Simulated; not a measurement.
# Calculated records

```xyz
5
Lattice="3.828 -3.686 0.113 3.828 3.686 0.113 0.106 0.000 5.310" Properties=species:S:1:pos:R:3 pbc="T T T" subject="A hypothetical structure for LiAgBr3" method="DFT, PBEsol, plane-wave PAW, default files, scalar-relativistic, no spin, cell and ions relaxed at zero pressure (and 1 further level or step)" program="unnamed code" settings_of_one_run="cutoff 420 eV, 5×5×5 k-mesh, Fermi-Dirac occupations, smearing width 0.05 eV" cost="2 runs, 57 s in all on 4 threads of Arm Neoverse V1, shared host (the runs of this entry)" notes="This run has no spin polarisation although its electron count is odd. Bands cross the Fermi level, so it is a metal or semimetal at this level. The electron count is odd, which forces that without spin polarisation or a larger cell. The runs have no spin, and magnetism wasn’t tested." space_group_relaxed="Cm" conventional_cell="a = 7.660, b = 7.372, c = 5.311 Å; α = 90.0°, β = 92.8°, γ = 90.0°" volume_per_atom="29.95 Å³ (guess 26.72)"
Ag    3.638    0.000    2.635
Br    5.508    1.873    2.642
Br    3.518    0.000   -0.031
Br    5.508   -1.873    2.642
Li    1.136    0.000    0.838
```

[Logs are printed without paths, hosts, clocks, repeated set-up lines and the standing remarks that a program may print on its own settings, such as how far it seeks lower states.]

[Hosts, paths, dates, database ids (printed as entryN), source tags and the programs' standing remarks are cut or masked in the printed files.]
